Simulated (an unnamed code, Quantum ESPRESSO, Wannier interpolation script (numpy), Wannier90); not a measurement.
# Berry curvature and Hall response of 1T MnS2 monolayer

Wanted: a Wannier model of 1T MnS2 monolayer with spin–orbit coupling, checked against the run, and its Hall response.

Main program and level: unnamed code; PBE with U = 4 eV on Mn, plane waves, spinors with spin–orbit coupling; Wannier interpolation.

## (1) The starting structure

The cell holds 3 atoms: 1 Mn and 2 S. Cell: a = 3.348 Å, b = 3.348 Å, c = 15.820 Å, α = 90.0°, β = 90.0°, γ = 120.0°. own sheet built from covalent radii, 13 A of vacuum; start for a relaxation. Vacuum lies along c.

 

## (2) Coarse relaxation

The built sheet is only a guess, so atoms and in-plane cell are relaxed first, cheaply: no spin–orbit coupling and a coarse mesh. The height of the cell is held.

input.yaml reads:

```yaml
crystal:
  lattice:
    - [3.34768, 0.0, 0.0]
    - [-1.67384, 2.899176, 0.0]
    - [0.0, 0.0, 15.82]
  atoms:
    - { symbol: Mn, position: [0.0, 0.0, 0.5], spin: 4.0 }
    - { symbol: S, position: [0.33333333, 0.66666667, 0.58899497] }
    - { symbol: S, position: [0.66666667, 0.33333333, 0.41100503] }
magnetization:
  spin_polarized: true
kpoints:
  mp_grid: { grid: [6, 6, 1] }
scf:
  occupations: { method: fermi_dirac, width: 0.05 }
  max_iter: 100
hamiltonian:
  xc: pbe
  hubbard: { sites: [{ species: Mn, l: d, u_eff: 4.0 }] }
relax:
  adjacent_minimum: "off"
  f_tol: 0.05
  max_steps: 40
  cell: { fix: [c, alpha, beta] }
```

Launch:

```sh
dft run input.yaml --threads 4 --pin off --max-ram 10240MiB --backend cpu --events-out ev --progress --plain --runs-dir out
```

Numbers of over 12 decimals in the logs are rounded to 6 here.

Log:

```text
Mn: projections on atomic orbitals take those of the free atom [Ne] 3s2 3p6 3d5 4s2, of charge +0.00 (hamiltonian.pseudopotentials.projection_atoms); the dataset's partial waves leave at most 9.0e-7 of an orbital's norm unspanned inside its sphere
[...]
F+E_penalty+E_count = -5702.38700776 eV   max|allowed force component| = 6.013e-4 eV/Å   (the final SCF, on the basis selected at the relaxed cell)
  cell:  # Å, volume = 167.6800 Å³
    - [3.498421, 0.0, 0]
    - [-1.749211, 3.029722, 0]
    - [0, 0, 15.82]
  atoms:
    - { symbol: Mn, position: [0, 0, 0.500000] }
    - { symbol: S, position: [0.333333, 0.666667, 0.582744] }
    - { symbol: S, position: [0.666667, 0.333333, 0.417256] }
[key lines of the parts left out:]
SCF converged after 9 iterations
Magnetization: 3.0000 μB (15.0000 up, 12.0000 down)
Free energy (F): -5702.387008 eV
Fermi energy:    -1.255759 eV
P = ⅓ Tr σ = 0.0079 GPa (0.079 kbar)
```

The job ended after 6.4 s (4 threads of Arm Neoverse V1, shared host; peak memory 0.47 GiB).

Relaxation path:

| step | energy less that of the first step (eV) | largest force component (eV/Å) | pressure (GPa) | volume (Å³) |
| --- | --- | --- | --- | --- |
| 1 | 0.0000 | 0.2720 | 0.75 | 153.54 |
| 2 | -0.0878 | 0.0827 | 0.35 | 165.10 |
| 3 | -0.0909 | 0.0096 | 0.05 | 167.31 |
| 4 | -0.0910 | 0.0008 | 0.00 | 167.68 |
| 5* | -0.0919 | 0.0006 | 0.01 | 167.68 |

Relaxation steps marked * repeat the geometry before them on a plane-wave basis chosen anew for their cell, so energy and pressure can jump there.

Forces are held to the 12 operations that the run works with; a distortion that breaks them can't arise in this run.

| cell as run | before | after | change |
| --- | --- | --- | --- |
| a (Å) | 3.348 | 3.498 | +4.5 % |
| b (Å) | 3.348 | 3.498 | +4.5 % |

The atoms that moved most (Å, along periodic axes as changes of fractional coordinates times the final cell, across vacuum about the mean position):

| atom | dx | dy | dz | length |
| --- | --- | --- | --- | --- |
| S2 | 0.000 | 0.000 | -0.099 | 0.099 |
| S3 | 0.000 | 0.000 | 0.099 | 0.099 |

The relaxed structure:

```xyz
3
Lattice="3.4984 0.0000 0.0000 -1.7492 3.0297 0.0000 0.0000 0.0000 15.8200" Properties=species:S:1:pos:R:3
Mn    0.0000    0.0000    7.9100
S     0.0000    2.0198    9.2190
S     1.7492    1.0099    6.6010
```

## (3) Relaxation

A finer mesh and a tighter force limit carry the relaxation on; a new start also renews the basis for the changed cell.

input.yaml, the sections that differ from step 2:

```yaml
crystal:
  lattice:
    - [3.4984212861, 0.0, 0.0]
    - [-1.7492106431, 3.0297217069, 0.0]
    - [0.0, 0.0, 15.82]
  atoms:
    - { symbol: Mn, position: [0.0, 0.0, 0.5], spin: 4.0 }
    - { symbol: S, position: [0.3333333333, 0.6666666667, 0.5827437826] }
    - { symbol: S, position: [0.6666666667, 0.3333333333, 0.4172562174] }
kpoints:
  mp_grid: { grid: [8, 8, 1] }
relax:
  adjacent_minimum: "off"
  f_tol: 0.01
  max_steps: 60
  cell: { fix: [c, alpha, beta] }
# magnetization, scf, hamiltonian: as in step 2
```

Log:

```text
[...]
Crystal: 3 atoms, lattice volume = 167.680 Å³
Basis set: ecut = 420 eV, 3275 PW (Γ), exchange–correlation on 48×48×216 points (8 copies of the dense FFT grid, shifted against one another)
Bands: 20, of which v1, the nominal top of the filled ones, is band 14 counted from 1 (13 counted from 0)
Symmetry: 12 space group operations
[...]
Occupation matrices written to <dir>
--- Relaxed structure (2 steps of the walk, 2 accepted, 1 SCFs on fresh bases) ---
[...]
cell:  # Å, volume = 167.6014 Å³
    - [3.497601, 2.8860797850251083e-11, 0]
    - [-1.748800, 3.029011, 0]
    - [0, 0, 15.82]
  atoms:
    - { symbol: Mn, position: [0, 0, 0.500000] }
    - { symbol: S, position: [0.333333, 0.666667, 0.582912] }
    - { symbol: S, position: [0.666667, 0.333333, 0.417088] }
[key lines of the parts left out:]
SCF converged after 8 iterations
Magnetization: 3.0000 μB (15.0000 up, 12.0000 down)
Free energy (F): -5702.401821 eV
Fermi energy:    -1.335945 eV
P = ⅓ Tr σ = 0.0120 GPa (0.120 kbar)
```

Run time: 5.2 s. Hardware: 4 threads; peak memory 0.48 GiB; 19 s of CPU time.

Little changed from the start: no atom moved by 0.005 Å and no cell edge by 0.1 %.

The relaxations use PAW potentials, the runs below norm-conserving ones.

## (4) The state with spin–orbit coupling

Without spin–orbit coupling the anomalous Hall conductivity of a collinear magnet vanishes, so the run uses two-component states. It also sets the energy scale for the windows of the Wannier step. With the coupling on, the direction of the moments lowers the symmetry and decides which components may be finite. A path through the zone is solved too, as a test for the model.

Starting order: parallel moments, majority spin along (0.00, 0.00, 1.00).

input.yaml reads:

```yaml
crystal:
  lattice:
    - [3.4976005009, 0.0, 0.0]
    - [-1.7488002505, 3.029010886, 0.0]
    - [0.0, 0.0, 15.82]
  atoms:
    - { symbol: Mn, position: [0.0, 0.0, 0.5], spin: 4.0, spin_axis: [0.0, 0.0, 1.0] }
    - { symbol: S, position: [0.3333333333, 0.6666666667, 0.5829123833] }
    - { symbol: S, position: [0.6666666667, 0.3333333333, 0.4170876167] }
kpoints:
  mp_grid: { grid: [7, 7, 1] }
  band_path:
    path:
      - [0.0, 0.0, 0.0]
      - [0.5, 0.0, 0.0]
      - [0.3333333333, 0.3333333333, 0.0]
      - [0.0, 0.0, 0.0]
    npoints: 15
scf:
  occupations: { method: fermi_dirac, width: 0.05 }
  n_extra_bands: 11
  max_iter: 120
hamiltonian:
  xc: pbe
  pseudopotentials: { kind: nc_fr }
  hubbard: { sites: [{ species: Mn, l: d, u_eff: 4.0 }] }
magnetization:
  noncollinear: true
  spin_orbit: true
basis:
  ecutwfc: 1040.0
output:
  write_bands: true
  eigenvalues: true
checkpoint:
  write: ck
```

Log:

```text
Warning: basis.ecutwfc = 1040 eV is below the records' recommended 1306.14654 eV, and the density's cutoff is lower with it unless basis.ecutrho_ratio is high enough to keep the records' density cutoff: compare with a run at a higher cutoff
[...]
Crystal: 3 atoms, lattice volume = 167.601 Å³
Basis set: ecut = 1040 eV, 12749 PW (Γ)
Bands: 38, of which v1, the nominal top of the filled ones, is band 27 counted from 1 (26 counted from 0)
Symmetry: 6 space group operations + 6 with time reversal
[...]
k-points: 8 of 49 (time reversal used)
Projection manifold: j_resolved (fully-relativistic pseudo-atomic orbitals)
[...]
Starting moments: Σ|m| = 4 μB on 1 of 3 sites
[...]
SCF iter   1: F=—  HF=-3562.974165 eV  |F-HF|=—  |Δ(HF+E_count)|=         —  Δρ=6.46e-2  dr2=8.41e-1  dr2_m=1.60e0  ethr=3.10e-3  |M|=3.01e0 ∫|m|=4.77e0 μB  |m|>n=1.1e-1 m-floor=1.1e-1 τ_xc=0.0e0 mc-row=1.1e-1  β_m=1.00  ⟨swp⟩=12.8  Hψ=2160  notcnv=0  defer=7
[...]
SCF iter  20: F=-3563.529743 eV  HF=-3563.529743 eV  |F-HF|=7.84e-9  |Δ(HF+E_count)|=   6.56e-8  Δρ=2.74e-6  dr2=3.28e-9  dr2_m=4.93e-9  ethr=5.46e-11  |M|=3.00e0 ∫|m|=4.92e0 μB  |m|>n=0.0e0 m-floor=0.0e0 τ_xc=5.2e-3 mc-row=0.0e0 uncertified=4856  ⟨swp⟩=2.0  Hψ=1091  notcnv=0
SCF 1 converged in 20 iterations: F = -3563.529743 eV  dr2 = 3.28e-9
NSCF: frozen V_eff on 46 k-points
SCF converged after 20 iterations
Magnetization: |M| = 2.9996 μB,  M = (+0.0000, +0.0000, +2.9996) μB
Absolute magnetization: 4.9191 μB (∫|m|)
  site 0: m = (+0.0000, +0.0000, +3.6825) μB, |m| = 3.6825 μB  (R = 0.99 Å)
  site 1: m = (-0.0000, -0.0000, -0.3511) μB, |m| = 0.3511 μB  (R = 0.99 Å)
  site 2: m = (-0.0000, -0.0000, -0.3511) μB, |m| = 0.3511 μB  (R = 0.99 Å)
Free energy (F): -3563.529743 eV
[...]
Internal energy: -3563.526753 eV  (E = F + TS)
E sigma→0 (E₀):  -3563.528248 eV
Entropy (-TS):   -0.002990 eV (-0.997 meV/atom)
Fermi energy:    -1.277963 eV
[...]
--- Hubbard shell moments (per corrected site; Tr N, ν in electrons; μ in μ_B) ---
  shell 0: Tr N=5.3053  μ_S=(-0.0000, +0.0000, +3.9400)  μ_L=(-0.0000, -0.0000, +0.0051)  μ=(-0.0000, +0.0000, +3.9450)  ν=0.0271 along (-0.000, -0.000, +1.000)
--- Band table (eV; the first three rows and the last of 8) ---
  k-point 0: bands = [... 23 lower, -1.8152, -1.7459, -1.3866, -1.3110, -0.0132, 0.0246, 0.9134, 0.9531, ... 7 higher]
  k-point 1: bands = [... 23 lower, -2.2272, -2.1674, -1.8280, -1.6365, -0.8542, -0.0985, 0.9515, 1.3223, ... 7 higher]
  k-point 2: bands = [... 23 lower, -2.8223, -2.4368, -2.3681, -2.3408, -1.0563, -0.1935, 0.8610, 1.6319, ... 7 higher]
  k-point 7: bands = [... 23 lower, -3.8042, -3.5412, -3.2303, -3.1660, -1.1389, -0.6634, 1.3346, 1.4722, ... 7 higher]
Occupation matrices written to <dir>
```

Run time: 70 s. Hardware: 4 threads; peak memory 2.7 GiB.

This step gave:

* Fermi energy: -1.278 eV
* gap, the smaller of mesh and path: 0.069 eV
* magnetization: 3.000 μB

Spin moment about the atom, smooth weight 0.5 Å wide by atom:

| atom | x (μB) | y (μB) | z (μB) | size |
| --- | --- | --- | --- | --- |
| Mn1 | 0.00 | 0.00 | 3.53 | 3.53 |
| S2 | 0.00 | 0.00 | -0.26 | 0.26 |
| S3 | 0.00 | 0.00 | -0.26 | 0.26 |

The run ends ferromagnetic, in the typed pattern.

The cutoff lies under the one recommended for these potentials, to save time; total energies need not be converged at it.

## (5) Topological invariants

The run restarts from the converged density, follows the filled states over planes of the zone, and reads parities where the symmetry of the state allows it.

input.yaml, the sections that differ from step 4:

```yaml
kpoints:
  mp_grid: { grid: [7, 7, 1] }
checkpoint:
  read: ck
output:
  topological_invariants: true
# crystal, scf, hamiltonian, magnetization, basis: as in step 4
```

Log:

```text
[...]
Crystal: 3 atoms, lattice volume = 167.601 Å³
Basis set: ecut = 1040 eV, 12749 PW (Γ)
Bands: 38, of which v1, the nominal top of the filled ones, is band 27 counted from 1 (26 counted from 0)
Symmetry: 6 space group operations + 6 with time reversal
[...]
k-points: 8 of 49 (time reversal used)
[...]
the run has no time-reversal symmetry; each plane has a Chern number C
  bands 27 and 28 are separated throughout the plane, as estimated from the states at the SCF's k-points
  smallest direct gap kept (no minimum is searched for): 0.5732 eV, known to 4.2e-3 eV, at k = (0.1890, 0.8110, 0.0000) in reciprocal vectors
  plane       C
  k3 = 0      0
[key lines of the parts left out:]
Converged-ψ floor refinement (derivative, response, wavefunction or occupation consumer): ⟨swp⟩=10.1  Hψ=1420  notcnv=0
SCF converged after 3 iterations
Magnetization: |M| = 2.9996 μB,  M = (+0.0000, +0.0000, +2.9996) μB
Free energy (F): -3563.529743 eV
Fermi energy:    -1.277938 eV
```

It took 50 s on 4 threads; peak memory 2 GiB.

Planes of the zone:

| normal | place | result |
| --- | --- | --- |
| b3 | centre | Chern number 0 |

All planes carry Chern number 0, so the filled bands give no quantised Hall current.

## (6) Wannier functions

Hall sums need up to millions of k-points, far too many to solve directly. Wannier functions carry the Hamiltonian from a coarse mesh to any point. States in the frozen window are kept exactly on the mesh, and the wide outer window gives the s and p orbitals states to project on.

Trial orbitals: Mn 4s, Mn 3d, S 3s and S 3p (28 spinor functions). The windows are counted from the Fermi energy of the run before: outer to 12.2 eV above it, frozen to 3.0 eV.

input.yaml: that of step 5 with these lines changed.

```diff
@@ -26,3 +26,21 @@
   read: ck
+  post_process_only: true
 output:
-  topological_invariants: true
+  wannier:
+    kmesh: [5, 5, 1]
+    projections:
+      - { species: Mn, l: s, shell: 4 }
+      - { species: Mn, l: d, shell: 3 }
+      - { species: S, l: s, shell: 3 }
+      - { species: S, l: p, shell: 3 }
+    seedname: w
+    disentanglement:
+      window: [-15.35, 10.89]
+      frozen_window: [-15.35, 1.76]
+      conv_tol: 1.0e-07
+      mix: 1.0
+    minimise: true
+    conv_tol: 1.0e-05
+    max_iter: 1500
+    write_tb: true
+    ahc: { kmesh: [15, 15, 1], sigma_tolerance_s_per_cm: 25.0 }
```

Log:

```text
[...]
davidson cushion auto → off  (block headroom 11 ≥ Hubbard manifold empty extent 5; pin scf.eigensolver.cushion to override)
Crystal: 3 atoms, lattice volume = 167.601 Å³
Basis set: ecut = 1040 eV, 12749 PW (Γ)
Bands: 38, of which v1, the nominal top of the filled ones, is band 27 counted from 1 (26 counted from 0)
Symmetry: 6 space group operations + 6 with time reversal
[...]
k-points: 8 of 49 (time reversal used)
Projection manifold: j_resolved (fully-relativistic pseudo-atomic orbitals)
[...]
SCF 1: post-processed at a frozen density
[...]
WARN: eigensolver did not converge (k=0): 4 band(s) unlocked after 20 sweeps at ethr=1.66e-12 eV (storage-precision floor; scheduled 1.00e-12 eV) (lowest unlocked band 34, counted from 0; max residual 9.97e-2 eV among the unlocked bands, 9.97e-2 eV over every band; other slots of this pass that fall short are told together in one closing line; warning suppressed until the next SCF loop or pass starts)
WARN: eigensolver did not converge in 6 slots of this pass, the one above among them; of largest residual over every band (k=0): 4 band(s) unlocked (lowest unlocked band 34, counted from 0; max residual 9.97e-2 eV among the unlocked bands, 9.97e-2 eV over every band); of lowest unlocked band (k=0): band 34
the Wannier pass solved 6 of the 25 points of its mesh, and has the states at the others by symmetry: states obtained by the crystal's operations at points that were solved too leave a residual of 2.94e-13 eV (read by the count's bands and the next), within 1.11e-5 eV
[...]
post-processed at a frozen density (a non-self-consistent diagonalisation pass)
Frozen density: held to its close (this run's Kohn–Sham map moves it by 0.999 times the closing residual that it is held to, a close tighter than 2.5e-8 e/Å³ being held as that figure; up to 4 times is held)
Magnetization: |M| = 2.9996 μB,  M = (+0.0000, +0.0000, +2.9996) μB
Absolute magnetization: 4.9191 μB (∫|m|)
  site 0: m = (+0.0000, +0.0000, +3.6825) μB, |m| = 3.6825 μB  (R = 0.99 Å)
  site 1: m = (-0.0000, -0.0000, -0.3511) μB, |m| = 0.3511 μB  (R = 0.99 Å)
  site 2: m = (-0.0000, -0.0000, -0.3511) μB, |m| = 0.3511 μB  (R = 0.99 Å)
Free energy (F): -3563.529743 eV
[...]
Internal energy: -3563.526753 eV  (E = F + TS)
E sigma→0 (E₀):  -3563.528248 eV
Entropy (-TS):   -0.002990 eV (-0.997 meV/atom)
Fermi energy:    -1.277963 eV
[...]
--- Hubbard shell moments (per corrected site; Tr N, ν in electrons; μ in μ_B) ---
  shell 0: Tr N=5.3053  μ_S=(-0.0000, +0.0000, +3.9400)  μ_L=(-0.0000, -0.0000, +0.0051)  μ=(-0.0000, -0.0000, +3.9450)  ν=0.0271 along (-0.000, -0.000, +1.000)
--- Band table (eV; the first three rows and the last of 8) ---
  k-point 0: bands = [... 23 lower, -1.8152, -1.7459, -1.3866, -1.3110, -0.0132, 0.0246, 0.9134, 0.9531, ... 7 higher]
  k-point 1: bands = [... 23 lower, -2.2272, -2.1674, -1.8280, -1.6365, -0.8542, -0.0985, 0.9515, 1.3223, ... 7 higher]
  k-point 2: bands = [... 23 lower, -2.8223, -2.4368, -2.3681, -2.3408, -1.0563, -0.1935, 0.8610, 1.6319, ... 7 higher]
  k-point 7: bands = [... 23 lower, -3.8042, -3.5412, -3.2303, -3.1660, -1.1389, -0.6634, 1.3346, 1.4722, ... 7 higher]
Wannier search: line search 1 of at most 1500: gauge-dependent spread (as the search counts it) 8.5985544 Å², largest recent change 1.6e0 Å² and fall left 1.0e-2 Å² against conv_tol 1.0e-5 Å², 0 stops escaped
WARN: <dir> 308 periodic images of 306 elements of H(R) lie 4.88e-4 to 1.95e-3 Å beyond their element's nearest image, near the 9.77e-4 Å window within which an element is shared among its images; whether they share it moves the interpolated H(k) by 7.3e-2 eV (Frobenius norm, root mean square over the Brillouin zone); at the model's own mesh points H(k) does not change
```

Elapsed: 2.5 min, on 4 threads; peak memory 1.8 GiB.

This step gave:

```yaml
gauge_invariant_spread: 28.67 Å²
total_spread: 33.64 Å²
line_searches_of_the_spread: 69
subspace_iterations: 42
mean_miss_of_frozen_states_between_mesh_points: 0.003087 eV
```

w.ahc.toml

```text
mesh = [15, 15, 1]
sigma_tolerance_s_per_cm = 25.0
# the errors of sigma are of its sum over the zone: they say nothing of the Wannier model that is summed
dis_n_iter = 42
dis_converged = true
minimise_n_iter = 69
minimise_converged = true
minimise_end = "settled"
b_vectors_match_mmn = true
fermi_source = "analysis-mesh-mid-gap"
analysis_mesh_band_edges_ev = [-1.3110, -1.2421]
solved_points_band_edges_ev = [-1.3110, -1.2592]

[[fermi]]
fermi_ev = -1.2765
sigma_source = "wannier-interpolation"
sigma_s_per_cm = [0.0474, -0.0299, 0.1704]
lattice_chern_numbers = [0, 0, 0]

[fermi.scan]
fermi_ev = -1.2765
bz_sum = "stratified"
sigma_s_per_cm = [0.0474, -0.0299, 0.1704]
sigma_error_s_per_cm = [0.0733, 0.0554, 0.2803]
stratified_sigma_s_per_cm = [0.0474, -0.0299, 0.1704]
stratified_standard_error_s_per_cm = [0.0733, 0.0554, 0.2803]
near_crossing_error_s_per_cm = 3.2827
filled_states_min_max = [19, 19]
cells_refined = 0

[fermi.scan.terms_ang2]
omega_bar = [-0.0000, -0.0000, 0.0091]
d_a = [-0.0002, 0.0002, -0.0079]
d_d = [0.0000, 0.0000, -0.0023]
```

The run warns that some states missed the solver's threshold; the test on the path below shows whether that reached the model.

(Continued in part 2 of 2.)

[Logs and program files are shortened in this print: banners, set-up blocks, solver, clock and traceback lines can be left out without a mark of their own.]

[Logs are printed without paths, hosts, clocks, repeated set-up lines and the standing remarks that a program may print on its own settings, such as how far it seeks lower states.]

[Hosts, paths, dates, database ids (printed as entryN), source tags and the programs' standing remarks are cut or masked in the printed files.]

[Where a cell is said to come from a database of computed structures, the database is the Materials Project.]

[Lattice constants of own cells that a recipe calls measured were typed without a cited source.]

[This study's Quantum ESPRESSO runs used version 7.5.]
